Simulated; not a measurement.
# Dielectric response of KZnF3 (001), KF faces films, part 4 of 4

Aim: the electronic and static ε of perovskite KZnF3 (001), KF faces from films of several thicknesses in a field.

Plane-wave DFT, PBE, built-in PAW (the session's first sound run).

So far. Step 18 (Field on, atoms free, 27 atoms, units 5, field -0.03 …): The dipole is -0.0588 e·Å, and the gap on the mesh 3.776 eV. Step 19 (Response with the atoms relaxed, 27 atoms, units 5): The induced dipole is that of a conductor 21.66 Å thick.

**21. Static ε from the series**

This step: plane-wave DFT, PBE, built-in PAW; permittivity from the thickness series, atoms relaxed.

The same fit for the relaxed films. The nearer its slope lies to 1, the more ε hangs on small errors.

This step gave:

```
slope                : 0.9254
intercept of the fit : 2.288 Å
ε of the interior    : 13.41
```

Equivalent conductor thickness against distance between the outer atoms:

```csv
distance between the outer atoms (Å),equivalent conductor thickness (Å)
8.35,10.0
20.93,21.7
```

By hand, from the thinnest and the thickest film: slope = (21.659 − 10.011) / (20.932 − 8.345) = 0.925, so ε = 1/(1 − 0.925) = 13.4. One nm of such a film has the capacitance of 3.9/13.4 = 0.29 nm of SiO₂ (its equivalent oxide thickness).

**22. The bulk crystal**

This step: plane-wave DFT, PBE, built-in PAW.

System of this step: perovskite KZnF3. It takes space group Pm-3m (No. 221, cubic). The conventional cell has a = 4.050 Å, b = 4.050 Å, c = 4.050 Å, α = 90.00°, β = 90.00°, γ = 90.00°. K has 12 F at 2.86 Å nearest. Zn has 6 F at 2.03 Å nearest. Nearest to F lie 2 Zn at 2.03 Å and 4 K at 2.86 Å. Farther neighbours and most contacts between anions are not listed.

Band edges are better read in the bulk than in a thin slab, where confinement and surface states shift them. The bulk run gives them against its mean potential.

input.yaml reads:

```yaml
crystal:
  lattice:
    - [4.05, 0.0, 0.0]
    - [0.0, 4.05, 0.0]
    - [0.0, 0.0, 4.05]
  atoms:
    - { symbol: K, position: [0.0, 0.0, 0.0] }
    - { symbol: Zn, position: [0.5, 0.5, 0.5] }
    - { symbol: F, position: [0.5, 0.5, 0.0] }
    - { symbol: F, position: [0.0, 0.5, 0.5] }
    - { symbol: F, position: [0.5, 0.0, 0.5] }
kpoints:
  mp_grid: { grid: [8, 8, 8] }
  band_path: { path: [VBM, CBM], npoints: 1 }
hamiltonian:
  xc: pbe
scf:
  occupations: { method: fixed }
  convergence: { dr2_threshold: 1.0e-09 }
output:
  eigenvalues: true
checkpoint:
  write: bulk.run
  compress: false
  write_wavefunctions: false
```

Run with:

```console
> dft run input.yaml --threads 4 --pin off --max-ram 12288MiB --backend cpu --events-out ev --progress --plain --runs-dir out
```

Numbers of over 12 decimals in the logs are rounded to 6 here.

The program printed:

```text
[...]
Crystal: 5 atoms, lattice volume = 66.430 Å³
Basis set: ecut = 420 eV, 1309 PW (Γ)
Bands: 26, of which v1, the nominal top of the filled ones, is band 21 counted from 1 (20 counted from 0)
Symmetry: 48 space group operations
[...]
k-points: 35 of 512
[...]
SCF iter   1: F=—  HF=-7286.257258 eV  |F-HF|=—  |Δ(HF+E_count)|=         —  Δρ=5.37e-4  dr2=1.04e-4  ethr=1.77e-3  ⟨swp⟩=4.3  Hψ=3913  notcnv=0  defer=63
[...]
SCF iter   7: F=-7286.257579 eV  HF=-7286.257579 eV  |F-HF|=4.29e-10  |Δ(HF+E_count)|=   1.43e-8  Δρ=1.25e-6  dr2=9.53e-10  ethr=2.38e-12  ⟨swp⟩=6.7  Hψ=3932  notcnv=0
SCF 1 converged in 7 iterations: F = -7286.257579 eV  dr2 = 9.53e-10
[...]
SCF converged after 7 iterations
Free energy (F): -7286.257579 eV
[...]
Internal energy: -7286.257579 eV  (E = F + TS)
E sigma→0 (E₀):  -7286.257579 eV
Fermi energy:    4.220952 eV
[...]
--- Band table (eV; the first three rows and the last of 35) ---
  k-point 0: bands = [... 17 lower, 2.1861, 2.3938, 2.3938, 2.3938, 8.0833, 12.9608, 12.9608, 13.6842, ... 1 higher]
  k-point 1: bands = [... 17 lower, 2.2081, 2.3790, 2.4014, 2.4014, 8.3928, 13.0896, 13.0917, 13.8283, ... 1 higher]
  k-point 2: bands = [... 17 lower, 2.2314, 2.4399, 2.4433, 2.4433, 9.2055, 13.2012, 13.4115, 14.3941, ... 1 higher]
  k-point 34: bands = [... 17 lower, 2.7621, 2.7621, 4.2210, 4.2210, 12.7007, 12.7007, 12.7007, 14.5029, ... 1 higher]
```

Run time: 2.1 s. Hardware: 4 threads of Arm Neoverse V1, shared host; peak memory 0.37 GiB.

Numbers from this step:

* gap on the k-mesh: 3.862 eV
* gap along the path: 3.862 eV
* smallest direct gap along the path: 5.689 eV
* gap, the smaller of path and mesh: 3.862 eV

The gap is 3.86 eV.

**23. Band edges against the vacuum, levels PBE**

This step: plane-wave DFT, PBE, built-in PAW; band edges against the vacuum, bulk levels by PBE.

System of this step: KZnF3 (001), KF faces, 5 units. The cell holds 27 atoms: 6 K, 16 F and 5 Zn. Its edges and angles: a = 4.050 Å, b = 4.050 Å, c = 38.250 Å, α = 90.0°, β = 90.0°, γ = 90.0°. It derives from KZnF3 (perovskite KZnF3). Vacuum lies along c.

The averaged potential in the middle of the thickest slab ties the bulk's levels to the vacuum level.

align.yaml reads:

```yaml
surface:
  bulk: { run: bulk.run }
  slab: { run: rel5.run, axis: 3 }
  face: plus
  period: 4.05
```

Run with:

```console
> dft align-bands align.yaml -- --threads 4 --pin off
```

The program printed:

```text
plus face
ionisation energy 4.962 eV
electron affinity 1.099 eV
  bulk: levels by pbe on the potential of pbe; from 17.10 to 21.15 Å its average varies by 0.4063 eV and climbs by -0.0000; the bulk's density to 3.55 % (its layers are strained against the bulk's: take a thicker slab or side, or run the bulk at their strain); the bulk's run parts from the cell's at basis.xc_grid
  vacuum: slopes by 0.0000 eV/Å; line-up 5.8446 eV
  the slab's own level stands -0.307 eV from the bulk's
  of the slab's run: its band edges are its mesh's, and a band can turn off it. A run with kpoints.band_path: { path: [VBM, CBM], npoints: 1 } finds the zone's; about 19.125 Å the layers repeat after 4.1939 Å and not after the period of 4.0500 Å: give that distance, and run the bulk at this side's strain, or take a thicker slab or side; the potential's macroscopic average varies by 0.4063 eV from 17.100 to 21.150 Å, more than 0.03 eV: the crystal is too thin there to have an interior, or the window reaches out of it, or the period is not the layers'
```

It took 0.08 s on 4 threads.

Numbers from this step:

```yaml
ionisation_energy: 4.962 eV
electron_affinity: 1.099 eV
slab_level_shift: -0.3068 eV
```

Check by hand: ionisation energy less affinity, 4.96 − (1.10) = 3.86 eV, is the bulk gap at this level.

The program warns that the averaged potential varies by 0.41 eV in the slab's middle, which these edges carry as an error.

**24. The bulk with HSE06**

This step: plane-wave DFT, HSE06, built-in PAW.

System of this step: perovskite KZnF3. It takes space group Pm-3m (No. 221, cubic). Conventional cell: a = 4.050 Å, b = 4.050 Å, c = 4.050 Å, α = 90.00°, β = 90.00°, γ = 90.00°. K has 12 F at 2.86 Å nearest. Zn has 6 F at 2.03 Å nearest. Nearest to F lie 2 Zn at 2.03 Å and 4 K at 2.86 Å. Farther neighbours and most contacts between anions are not listed.

A hybrid functional removes part of the gap error, and is affordable in the small bulk cell.

input.yaml, the sections that differ from step 22:

```yaml
kpoints:
  mp_grid: { grid: [6, 6, 6] }
hamiltonian:
  xc: hse06
scf:
  occupations: { method: fixed }
  convergence: { dr2_threshold: 1.0e-08 }
checkpoint:
  write: bulk-hse.run
  compress: false
  write_wavefunctions: false
# crystal, output: as in step 22
```

Run with:

```console
> dft run input.yaml --threads 4 --pin off --max-ram 12288MiB --backend cpu --events-out ev --progress --plain --runs-dir out
```

The program printed:

```text
[...]
davidson cushion auto → on  (no smearing: the cushion is to keep the highest requested band from converging to the state above it; pin scf.eigensolver.cushion to override)
Crystal: 5 atoms, lattice volume = 66.430 Å³
Basis set: ecut = 420 eV, 1309 PW (Γ)
Bands: 26, of which v1, the nominal top of the filled ones, is band 21 counted from 1 (20 counted from 0)
Symmetry: 48 space group operations
[...]
k-points: 20 of 216
[...]
SCF iter   1: F=—  HF=-7286.264323 eV  |F-HF|=—  |Δ(HF+E_count)|=         —  Δρ=1.21e-3  dr2=5.59e-4  ethr=1.77e-3  ⟨swp⟩=2.3  Hψ=3775  notcnv=0
[...]
SCF iter   2: F=-7286.264336 eV  HF=-7286.264502 eV  |F-HF|=1.66e-4  |Δ(HF+E_count)|=   1.78e-4  Δρ=7.59e-4  dr2=2.16e-4  ethr=1.33e-6  ⟨swp⟩=5.2  Hψ=1952  notcnv=0  defer=1
SCF 1 stopped early in 2 iterations: F = -7286.264336 eV  dr2 = 2.16e-4
[...]
Exchange kernel: α = 0.2500, screened, ω = 0.2079 Å⁻¹, Wigner–Seitz truncation, v(0) = 1046.8025 eV·Å³, q-mesh 6×6×6, nearest image of the exchange supercell L = 24.30 Å, pair-density grid 20×20×20, without the augmentation charges, whose exchange is taken in its separable form by FFT convolution over the k-point mesh (sized by the pseudopotential files, 30×30×30 at the most), smooth part of the exact exchange by density-matrix convolution
Frozen-core exchange: fock
SCF iter   1: F=—  HF=-7286.889942 eV  |F-HF|=—  |Δ(HF+E_count)|=         —  Δρ=1.54e-2  dr2=9.98e-2  ethr=5.13e-6  ⟨swp⟩=7.4  Hψ=2619  notcnv=0
[...]
SCF iter   5: F=—  HF=-7286.872198 eV  |F-HF|=—  |Δ(HF+E_count)|=   5.70e-5  Δρ=5.96e-5  dr2=5.49e-5  ethr=3.31e-9  ⟨swp⟩=4.3  Hψ=3130  notcnv=0
eigensolver tolerance schedule: the retry pair's looser diagonalisation over-reported the residual by 0.61 of it (diagonalisation noise at 0.61 of the residual, at the tolerance the schedule requests for it); recorded, not acted on — ethr = c·dr2/N_el stays at c = 1.0e-1
SCF iter   6: F=—  HF=-7286.872771 eV  |F-HF|=—  |Δ(HF+E_count)|=   5.73e-4  Δρ=5.14e-4  dr2=9.78e-5  ethr=2.06e-9  ⟨swp⟩=5.8  Hψ=2381  notcnv=0  defer=2
SCF iter   7: F=-7286.872726 eV  HF=-7286.872730 eV  |F-HF|=4.38e-6  |Δ(HF+E_count)|=   4.05e-5  Δρ=1.00e-4  dr2=4.31e-6  ethr=2.06e-9  ⟨swp⟩=5.0  Hψ=2101  notcnv=0
SCF 2 stopped early in 7 iterations: F = -7286.872726 eV  dr2 = 4.31e-6
[...]
hybrid outer 1: dexx = +1.886e-2 eV, tail = 8.08e-5 eV
[...]
Frozen-core exchange: fock
SCF iter   1: F=—  HF=-7286.872193 eV  |F-HF|=—  |Δ(HF+E_count)|=         —  Δρ=6.60e-5  dr2=2.17e-6  ethr=9.62e-7  ⟨swp⟩=3.1  Hψ=1236  notcnv=0
[...]
SCF iter   4: F=-7286.872195 eV  HF=-7286.872195 eV  |F-HF|=5.39e-9  |Δ(HF+E_count)|=   4.27e-8  Δρ=4.19e-6  dr2=8.03e-9  ethr=1.97e-10  ⟨swp⟩=4.0  Hψ=1572  notcnv=0
SCF 3 converged in 4 iterations: F = -7286.872195 eV  dr2 = 8.03e-9
hybrid outer 2: dexx = +1.256e-6 eV, tail = 4.69e-8 eV, Δε = 3.57e-3 eV (about 1.06e-4 eV left of the loop's levels)
hybrid SCF converged: 2 outer / 11 inner (+2 warm-up), last move |dexx| = 1.26e-6 eV, tail = 4.69e-8 eV
[...]
Free energy (F): -7286.872195 eV
Frozen-core exchange: fock
[...]
Internal energy: -7286.872195 eV  (E = F + TS)
E sigma→0 (E₀):  -7286.872195 eV
Fermi energy:    2.437485 eV
[...]
--- Band table (eV; the first three rows and the last of 20) ---
  k-point 0: bands = [... 17 lower, 0.4458, 0.7398, 0.7398, 0.7398, 8.7879, 13.5587, 13.5587, 14.4046, ... 1 higher]
  k-point 1: bands = [... 17 lower, 0.4646, 0.6656, 0.7258, 0.7258, 9.3177, 13.7764, 13.7961, 14.6823, ... 1 higher]
  k-point 2: bands = [... 17 lower, 0.5102, 0.6529, 0.6951, 0.6951, 10.6175, 13.7059, 14.3028, 15.7768, ... 1 higher]
  k-point 19: bands = [... 17 lower, 1.0591, 1.0591, 2.4375, 2.4375, 13.3901, 13.3901, 13.3901, 15.7397, ... 1 higher]
```

It took 18 s on 4 threads; peak memory 2.8 GiB; 65 s of CPU time.

Numbers from this step:

```yaml
gap_on_the_k_mesh: 6.350 eV
```

The gap is 6.35 eV.

**25. Band edges against the vacuum, levels HSE06**

This step: plane-wave DFT, PBE, built-in PAW; band edges against the vacuum, bulk levels by HSE06.

System of this step: KZnF3 (001), KF faces, 5 units. The cell holds 27 atoms: 6 K, 16 F and 5 Zn. Its edges and angles: a = 4.050 Å, b = 4.050 Å, c = 38.250 Å, α = 90.0°, β = 90.0°, γ = 90.0°. It derives from KZnF3 (perovskite KZnF3). Vacuum lies along c.

The same line-up with the hybrid's levels.

align.yaml reads:

```yaml
surface:
  bulk: { run: bulk.run, levels_from: { run: bulk-hse.run } }
  slab: { run: rel5.run, axis: 3 }
  face: plus
  period: 4.05
```

Run with:

```console
> dft align-bands align.yaml -- --threads 4 --pin off
```

The program printed:

```text
plus face
ionisation energy 6.745 eV
electron affinity 0.395 eV
  bulk: levels by hse06 on the potential of pbe; from 17.10 to 21.15 Å its average varies by 0.4063 eV and climbs by -0.0000; the bulk's density to 3.55 % (its layers are strained against the bulk's: take a thicker slab or side, or run the bulk at their strain); the bulk's run parts from the cell's at basis.xc_grid, basis.xc_grid of the levels' run
  vacuum: slopes by 0.0000 eV/Å; line-up 5.8446 eV
  of the bulk's run: of the levels' run: its band edges are its mesh's, and a band can turn off it. A run with kpoints.band_path: { path: [VBM, CBM], npoints: 1 } finds the zone's
[...]
```

Elapsed: 0.1 s, on 4 threads.

Numbers from this step:

```yaml
ionisation_energy: 6.745 eV
electron_affinity: 0.3947 eV
```

Check by hand: ionisation energy less affinity, 6.75 − (0.39) = 6.35 eV, is the bulk gap at this level.

The program warns that the averaged potential varies by 0.41 eV in the slab's middle, which these edges carry as an error.

**26. The same run with other settings**

This step: plane-wave DFT, PBE, built-in PAW.

System of this step: KZnF3 (001), KF faces, 2 units. The cell holds 12 atoms: 3 K, 7 F and 2 Zn. Its edges and angles: a = 4.050 Å, b = 4.050 Å, c = 26.100 Å, α = 90.0°, β = 90.0°, γ = 90.0°. It derives from KZnF3 (perovskite KZnF3). Vacuum lies along c.

A run with a changed input: it repeats the earlier run at 0.1 V/Å, 2 units with scf.occupations.method from fixed to fermi_dirac and scf.occupations.width to 0.15.

input.yaml reads:

```yaml
crystal:
  lattice:
    - [4.05, 0.0, 0.0]
    - [0.0, 4.05, 0.0]
    - [0.0, 0.0, 26.1]
  atoms:
    - { symbol: K, position: [0.0, 0.0, 0.3451772393] }
    - { symbol: F, position: [0.5, 0.5, 0.3401388086] }
    - { symbol: Zn, position: [0.5, 0.5, 0.418903283] }
    - { symbol: F, position: [0.0, 0.5, 0.4202362585] }
    - { symbol: F, position: [0.5, 0.0, 0.4202362585] }
    - { symbol: K, position: [0.0, 0.0, 0.5000000006] }
    - { symbol: F, position: [0.5, 0.5, 0.4999999997] }
    - { symbol: Zn, position: [0.5, 0.5, 0.5810967166] }
    - { symbol: F, position: [0.0, 0.5, 0.5797637416] }
    - { symbol: F, position: [0.5, 0.0, 0.5797637416] }
    - { symbol: K, position: [0.0, 0.0, 0.6548227608] }
    - { symbol: F, position: [0.5, 0.5, 0.6598611913] }
kpoints:
  mp_grid: { grid: [6, 6, 1] }
hamiltonian:
  xc: pbe
scf:
  occupations: { method: fermi_dirac, width: 0.15 }
  convergence: { dr2_threshold: 1.0e-10 }
efield:
  axis: 3
  dipole_correction: true
  ramp_position: 0.97
  ramp_width: 0.06
  amplitude: 0.1
output:
  write_potential: true
  write_density: true
  volumetric_format: npy
```

Run with:

```console
> dft run input.yaml --threads 4 --pin off --max-ram 12288MiB --backend cpu --events-out ev --progress --plain --runs-dir out
```

The program printed:

```text
band count auto-derived: 64 (N_el = 100.0; filled up to band 50; 62 by the electrons, moments and atoms)
[...]
Crystal: 12 atoms, lattice volume = 428.105 Å³
Basis set: ecut = 420 eV, 8407 PW (Γ)
Bands: 64, of which v1, the nominal top of the filled ones, is band 50 counted from 1 (49 counted from 0)
Symmetry: 8 space group operations
k-points: 10 of 36
[...]
SCF iter   1: F=—  HF=-16927.481788 eV  |F-HF|=—  |Δ(HF+E_count)|=         —  Δρ=6.78e-2  dr2=1.93e1  ethr=3.10e-3  p=0.103 e·Å  D=4.36e-2 V/Å  ΔV_dip=-1.14 eV  dr2_dipole=2.06e-3  V_vac-E_F(+/−)=7.76/6.51 eV  ⟨swp⟩=10.9  Hψ=3160  notcnv=0  defer=2
[...]
SCF iter  12: F=-16921.115275 eV  HF=-16921.115275 eV  |F-HF|=6.91e-11  |Δ(HF+E_count)|=  1.93e-10  Δρ=1.17e-7  dr2=3.32e-11  ethr=1.00e-12  p=0.056 e·Å  D=2.36e-2 V/Å  ΔV_dip=-0.62 eV  dr2_dipole=1.54e-13  V_vac-E_F(+/−)=4.06/2.29 eV  ⟨swp⟩=19.0  Hψ=3220  notcnv=0
SCF 1 converged in 12 iterations: F = -16921.115275 eV  dr2 = 3.32e-11
[...]
SCF converged after 12 iterations
Free energy (F): -16921.115275 eV
[...]
Internal energy: -16921.115273 eV  (E = F + TS)
E sigma→0 (E₀):  -16921.115274 eV
Entropy (-TS):   -0.000002 eV (-0.000 meV/atom)
Fermi energy:    0.432960 eV
Dipole field:    D = 0.023601 V/Å  (p = 0.055838 e·Å, saw-weighted, corrected)
Work function:   not extracted (applied field tilts the vacuum); planar V_es + V_field profile in the machine report
[...]
--- Band table (eV; the first three rows and the last of 10) ---
  k-point 0: bands = [... 46 lower, -3.0412, -2.9372, -2.7178, -2.7178, 2.2352, 2.7247, 3.2251, 3.6599, ... 10 higher]
  k-point 1: bands = [... 46 lower, -2.8658, -2.7873, -2.7498, -2.5833, 2.6206, 3.0802, 3.5164, 3.9116, ... 10 higher]
  k-point 2: bands = [... 46 lower, -2.8717, -2.8130, -2.4921, -2.0331, 3.5046, 4.0828, 4.3518, 4.6540, ... 10 higher]
  k-point 9: bands = [... 46 lower, -2.5755, -1.8351, -1.7484, -1.5724, 6.2653, 6.2653, 6.4146, 6.5201, ... 10 higher]
```

Elapsed: 12 s, on 4 threads; peak memory 0.98 GiB.

This step gave:

```
dipole along the normal : 0.05584 e·Å
```

```csv
quantity,this run,earlier run,difference
dipole along the normal (e·Å),0.05584,0.05584,6.6e-7
```

The dipole moves by under 0.5 % or 5e-5 e·Å. The run took 12 SCF cycles against 13.

**27. A changed input**

Another changed input: it repeats the earlier run at 0.1 V/Å, 2 units with scf.occupations.method from fixed to cold and scf.occupations.width to 0.005.

Changes to input.yaml since step 26:

```diff
@@ -23,3 +23,3 @@
 scf:
-  occupations: { method: fermi_dirac, width: 0.15 }
+  occupations: { method: cold, width: 0.005 }
   convergence: { dr2_threshold: 1.0e-10 }
```

The program printed:

```text
[...]
Crystal: 12 atoms, lattice volume = 428.105 Å³
Basis set: ecut = 420 eV, 8407 PW (Γ)
Bands: 62, of which v1, the nominal top of the filled ones, is band 50 counted from 1 (49 counted from 0)
Symmetry: 8 space group operations
k-points: 10 of 36
[...]
SCF iter   1: F=—  HF=-16927.493998 eV  |F-HF|=—  |Δ(HF+E_count)|=         —  Δρ=6.77e-2  dr2=1.92e1  ethr=3.10e-3  p=0.103 e·Å  D=4.36e-2 V/Å  ΔV_dip=-1.14 eV  dr2_dipole=2.08e-3  V_vac-E_F(+/−)=7.88/6.63 eV  ⟨swp⟩=8.4  Hψ=2726  notcnv=0  defer=4
[...]
SCF iter  12: F=-16921.115275 eV  HF=-16921.115275 eV  |F-HF|=1.46e-10  |Δ(HF+E_count)|=  1.60e-10  S|Δr|=    0.00e0  Δρ=9.77e-8  dr2=2.97e-11  ethr=1.00e-12  p=0.056 e·Å  D=2.36e-2 V/Å  ΔV_dip=-0.62 eV  dr2_dipole=1.50e-13  V_vac-E_F(+/−)=4.16/2.39 eV  ⟨swp⟩=17.3  Hψ=2825  notcnv=0
SCF 1 converged in 12 iterations: F = -16921.115275 eV  dr2 = 2.97e-11
[...]
SCF converged after 12 iterations
[...]
Free energy (F): -16921.115275 eV
[...]
Internal energy: -16921.115275 eV  (E = F + TS)
E sigma→0 (E₀):  -16921.115275 eV
Fermi energy:    0.334935 eV
Step filling:    the computed levels leave a gap of 3.8076 eV = 761.5 smearing widths at the electron count; against every level under it full and every level over it empty, smearing changes F+E_penalty+E_count by +0.00e0 meV and its σ→0 estimate by +0.00e0 meV
Dipole field:    D = 0.023601 V/Å  (p = 0.055837 e·Å, saw-weighted, corrected)
Work function:   not extracted (applied field tilts the vacuum); planar V_es + V_field profile in the machine report
[...]
--- Band table (eV; the first three rows and the last of 10) ---
  k-point 0: bands = [... 46 lower, -3.0412, -2.9372, -2.7178, -2.7178, 2.2352, 2.7247, 3.2251, 3.6599, ... 8 higher]
  k-point 1: bands = [... 46 lower, -2.8658, -2.7873, -2.7498, -2.5833, 2.6206, 3.0802, 3.5165, 3.9117, ... 8 higher]
  k-point 2: bands = [... 46 lower, -2.8717, -2.8130, -2.4921, -2.0331, 3.5046, 4.0828, 4.3519, 4.6540, ... 8 higher]
  k-point 9: bands = [... 46 lower, -2.5755, -1.8351, -1.7484, -1.5724, 6.2653, 6.2653, 6.4146, 6.5201, ... 8 higher]
```

The job ended after 11 s (4 threads; peak memory 0.96 GiB).

This step gave:

* gap on the k-mesh: 3.808 eV

```csv
quantity,this run,earlier run,difference
dipole along the normal (e·Å),0.05584,0.05584,-4.1e-7
gap on the k-mesh (eV),3.808,3.808,-9.7e-7
```

Nothing in the table moves by 0.01 in its unit (for the dipole 0.5 % and 5e-5 e·Å). The run took 12 SCF cycles against 13.

**28. Outcome**

```yaml
electronic_eps_from_the_thickness_series: 2.38
static_eps_from_the_thickness_series: 13.4
local_electronic_eps_middle_of_5_units: 2.38
ionisation_energy_levels_by_pbe: 4.96 eV
electron_affinity_levels_by_pbe: 1.10 eV
ionisation_energy_levels_by_hse06: 6.75 eV
electron_affinity_levels_by_hse06: 0.395 eV
```

What this shows: The films give an electronic ε of 2.38 and a static ε of 13.4. The slope of the series and the field inside the thickest film give 2.38 and 2.38, in agreement. Ions raise ε from 2.38 to 13.4. The static value rests on two thicknesses alone. HSE06 levels deepen the valence edge by 1.78 eV on the same PBE surface dipole. The alignment warns that the averaged potential still varies by 0.41 eV in the slab's middle, which the band edges carry as an error. The in-plane lattice constants are held at typed bulk values. Semilocal functionals tend to overestimate the electronic ε a little.

[Logs are printed without paths, hosts, clocks, repeated set-up lines and the standing remarks that a program may print on its own settings, such as how far it seeks lower states.]

[Hosts, paths, dates, database ids (printed as entryN), source tags and the programs' standing remarks are cut or masked in the printed files.]

[Maps of the electrostatic potential energy from the program leave out the sawtooth potential of an applied field or a dipole correction, so their vacuum need not be flat; planar profiles and work functions include it.]
